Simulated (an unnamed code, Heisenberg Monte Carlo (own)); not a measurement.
# Ir/1 ML Cr on Ir(111), hcp site, 2 substrate layers: checking a spin model with pencil and paper

Given the computed couplings of Ir/1 ML Cr on Ir(111), hcp site, 2 substrate layers, work out by hand what they imply, and check the program's own numbers.

Method: PBE; plane-wave spin-polarised DFT, collinear, PAW, exchange couplings from one run's states; PAW set soft_1, in the unnamed code.

In doubt: couplings from runs with rigid moments are approximate, which bears on exchange couplings and what follows from them.

## Step 1: Set-up

The cell holds 8 atoms: 6 Ir and 2 Cr. Its edges and angles: a = 2.709 Å, b = 5.418 Å, c = 20.452 Å, α = 90.0°, β = 90.0°, γ = 120.0°. pseudomorphic film on a typed substrate lattice, hard-sphere layer spacings, unrelaxed, 14 A of vacuum. Vacuum lies along c.

## Step 2: What the run gave

Input file input.yaml:

```yaml
crystal:
  lattice:
    - [2.709068, 0.0, 0.0]
    - [-2.709068, 4.692242, 0.0]
    - [0.0, 0.0, 20.451953]
  atoms:
    - { symbol: Ir, position: [0.0, 0.0, 0.342266] }
    - { symbol: Ir, position: [0.0, 0.5, 0.342266] }
    - { symbol: Ir, position: [0.666667, 0.1666665, 0.450419] }
    - { symbol: Ir, position: [0.666667, 0.6666665, 0.450419] }
    - { symbol: Cr, position: [0.0, 0.0, 0.554077], spin: 0.6 }
    - { symbol: Cr, position: [0.0, 0.5, 0.554077], spin: -0.6 }
    - { symbol: Ir, position: [0.666667, 0.1666665, 0.657734] }
    - { symbol: Ir, position: [0.666667, 0.6666665, 0.657734] }
magnetization:
  spin_polarized: true
kpoints:
  mp_grid: { grid: [16, 8, 1] }
  band_path:
    path:
      - [0.0, 0.0, 0.0]
      - [-0.5, 0.5, 0.0]
      - [-0.5, 0.0, 0.0]
      - [0.0, -0.5, 0.0]
      - [0.0, 0.0, 0.0]
    npoints: 11
hamiltonian:
  xc: pbe
  pseudopotentials: { kind: paw, paw: { folder: soft_1 } }
scf:
  occupations: { method: fermi_dirac, width: 0.1 }
  lower_state_search: "off"
output:
  write_bands: true
  eigenstates:
    nscf_kmesh: { grid: [28, 14, 1] }
    top_band: c97
    exchange_couplings: { magnetic: [{ species: Cr }] }
checkpoint:
  read: ground.run
```

On the command line:

```bash
$ dft run input.yaml --threads 4 --pin off --max-ram 8192MiB --backend cpu --events-out ev --progress --plain --runs-dir out
```

Numbers of over 12 decimals in the logs are rounded to 6 here.

Output:

```text
[...]
k-point 0 ↑: bands = [... 61 lower, 6.6035, 6.7679, 6.9756, 7.1155, 7.1325, 7.4620, 7.6927, 7.7179, ... 10 higher]
  k-point 1 ↑: bands = [... 61 lower, 6.4098, 6.6880, 6.7482, 6.8343, 7.0937, 7.5192, 7.6529, 7.6977, ... 10 higher]
  k-point 2 ↑: bands = [... 61 lower, 6.1381, 6.1789, 6.3381, 6.6170, 6.8117, 7.0509, 7.2710, 7.4683, ... 10 higher]
  k-point 40 ↓: bands = [... 61 lower, 6.5028, 6.7504, 6.8667, 7.3721, 7.6321, 7.9170, 7.9798, 8.3143, ... 10 higher]
[key lines of the parts left out:]
SCF converged after 3 iterations
Magnetization: 0.0000 μB (65.0000 up, 65.0000 down)
Free energy (F): -78374.401028 eV
Fermi energy:    6.975021 eV
```

It took 11 min on 4 threads of Arm Neoverse V1, shared host; peak memory 4.4 GiB.

No rotation is typed; constrained moments failed or did not fit here, and the run fell back to rigid ones.

This run about the antiferromagnetic state, at rigid moments, gave the couplings below. The convention is E = −Σ J_ij e_i·e_j over ordered pairs of unit vectors, so every pair counts twice and J > 0 favours parallel moments. The Cr atoms that carry the moments see the same couplings, so one of them stands for all; s is +1 for neighbours whose moment is parallel in this state and −1 for opposed ones.

```csv
distance (Å),neighbours z,s,J (meV)
2.71,4,-1,-3.79
2.71,2,+1,-2.14
4.69,2,+1,-0.109
4.69,4,-1,-0.0559
5.42,4,+1,0.468
5.42,2,+1,0.307
```

Shells beyond 5.42 Å are left out: from this cut on the running sum stays, over the next shells, within 2.5 % of the sum out to 9.4 Å, so closeness to the program's value is partly built in; the exercise shows the formula.

## Step 3: The molecular field

Replace the neighbours of one spin by their thermal mean, ⟨e_j⟩ = s_j m ẑ. Since each pair enters the energy twice, the spin feels E = −h e_z with h = 2 J₀ m and J₀ = Σ z s J. A classical unit vector in this field has m = L(h/k_BT), and the Langevin function starts as L(x) ≈ x/3. A solution with m ≠ 0 first appears where 2 J₀/(3 k_BT) = 1.

| distance (Å) | z × s × J | term (meV) | running J₀ (meV) | 2 J₀/3k_B (K) |
| --- | --- | --- | --- | --- |
| 2.71 | 4 × (-1) × (-3.79) | 15.2 | 15.2 | 117 |
| 2.71 | 2 × (+1) × (-2.14) | -4.28 | 10.9 | 84.2 |
| 4.69 | 2 × (+1) × (-0.109) | -0.218 | 10.7 | 82.5 |
| 4.69 | 4 × (-1) × (-0.0559) | 0.224 | 10.9 | 84.2 |
| 5.42 | 4 × (+1) × (0.468) | 1.87 | 12.8 | 98.7 |
| 5.42 | 2 × (+1) × (0.307) | 0.614 | 13.4 | 103 |

With k_B = 0.08617 meV/K: T = 2 × 13.37 / (3 × 0.08617) = 103 K. The program, summing all shells, gives 105 K.

## Step 4: Summary of results

| Property | Result |
| --- | --- |
| J₀ from the table | 13.4 meV |
| mean-field temperature by hand | 103 K |
| mean-field temperature of the program | 105 K |

The table gives J₀ = 13.4 meV and a mean-field temperature of 103 K, 1.8 % from the program's value. Summed by distance, the neighbours at 2.71 Å support the order most, with 10.9 meV. The negative terms, 2 of 6, work against the order and lower J₀ by 4.50 meV together.

To bear in mind: Isotropic couplings in fewer than three dimensions give no order above 0 K, so the mean-field number is a scale of the couplings and no transition. In sibling runs with other settings (the functional; 1 of 1 at rigid moments) this order has 288 K in mean field. This exercise is set only for crystals whose listed pairs give the program's mean-field value within 4 %, so that agreement is no test of the method. Temperatures are for classical spins of fixed length. Couplings at rigid moments can miss size and sign. Moments collapsed or turned in other starts, so a Heisenberg model is a rough guide here. The program's own search for lower states was off in the run that this rests on.

[Logs and program files are shortened in this print: banners, set-up blocks, solver, clock and traceback lines can be left out without a mark of their own.]

[Logs are printed without paths, hosts, clocks, repeated set-up lines and the standing remarks that a program may print on its own settings, such as how far it seeks lower states.]

[Hosts, paths, dates, database ids (printed as entryN), source tags and the programs' standing remarks are cut or masked in the printed files.]

[Where a cell is said to come from a database of computed structures, the database is the Materials Project.]
